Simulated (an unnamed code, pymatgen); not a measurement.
# From a powder pattern to the unit cell

Radiation: Cu Kβ1 X-rays, λ = 1.39222 Å. One phase. It contains Sc and S. Its calculated density is 3.03 g/cm³.

Calculated pattern (pymatgen): kinematic powder X-ray diffraction, neutral independent atoms without anomalous dispersion, Lorentz-polarisation factor of an unpolarised beam without monochromator, isotropic B of 1.62 Å² (Sc) and 1.93 Å² (S). In this Laue class inequivalent planes fall at the same angle; a line is named by one strong member, which may differ between radiations. Listed are all lines between 10° and 55°, the first 18.

```tsv
2θ (°)	d (Å)	I
14.628	5.4679	1.5
15.632	5.1188	2.5
21.472	3.7368	6.3
27.247	2.9553	13.7
29.502	2.7339	19.8
31.061	2.5999	100.0
31.565	2.5594	3.4
33.556	2.4115	3.1
34.952	2.3180	1.2
40.591	2.0069	20.6
42.176	1.9347	0.9
44.873	1.8239	2.4
44.906	1.8226	0.3
47.835	1.7170	0.4
48.155	1.7063	17.1
50.602	1.6288	0.2
52.307	1.5793	0.4
53.323	1.5513	14.1
```

Find the lattice, the cell and the symmetry.

The lines index on hexagonal axes, where 1/d² = 4(h² + hk + k²)/(3a²) + l²/c². Least squares over the listed lines gives 4/(3a²) = 0.038165 and 1/c² = 0.033448 Å⁻².

```
2θ (°)  1/d² obs     hkl  1/d² calc
14.628   0.03345     001    0.03345
15.632   0.03817     100    0.03817
21.472   0.07161     101    0.07161
27.247   0.11449     110    0.11450
29.502   0.13379     002    0.13379
31.061   0.14795  2 -1 1    0.14794
31.565   0.15266     200    0.15266
33.556   0.17196     102    0.17196
34.952   0.18611     201    0.18611
40.591   0.24829     112    0.24829
42.176   0.26716     210    0.26716
44.873   0.30060     211    0.30060
44.906   0.30102     003    0.30103
47.835   0.33920     103    0.33919
48.155   0.34348     300    0.34349
50.602   0.37693     301    0.37693
52.307   0.40094     212    0.40095
53.323   0.41552     113    0.41552
```

Cell: a = 5.9107 Å, c = 5.4679 Å; volume 165.4 Å³.

In the true structure no condition holds for general hkl: the lattice is primitive. The space group sets no further condition on zones or rows. Absences alone leave P3, P-3, P312, P321, P3m1, P31m, P-31m, P-3m1, P6, P-6, P6/m, P622, P6mm, P-6m2, P-62m and P6/mmm; intensities must choose among them.

The cell's mass is ρV/1.6605 = 302 u, which 1 × Sc6S (301.80 u each) matches.

The pattern was computed from this structure, Sc6S, P-31m (no. 162):

| site | atom | x | y | z |
| --- | --- | --- | --- | --- |
| 6k | Sc | 0.3481 | 0.3481 | 0.7442 |
| 1a | S | 0 | 0 | 0 |

A made-up structure: cell and coordinates come from a PBE relaxation of a made-up starting structure.

Wall times of the underlying runs (Sc6S), all on 4 threads of AMD EPYC 7B13 (Zen 3), shared host:

| program | run | level | atoms | k-mesh | cutoff | wall time |
| --- | --- | --- | --- | --- | --- | --- |
| pymatgen | X-ray powder pattern | – | – | – | – | 1.7 s |
| unnamed code | cell relaxation | PBE | 7 | 5×5×5 | 420 eV | 14 s |

[Logs are printed without paths, hosts, clocks, repeated set-up lines and the standing remarks that a program may print on its own settings, such as how far it seeks lower states.]

[A formula made up here can match a known compound.]
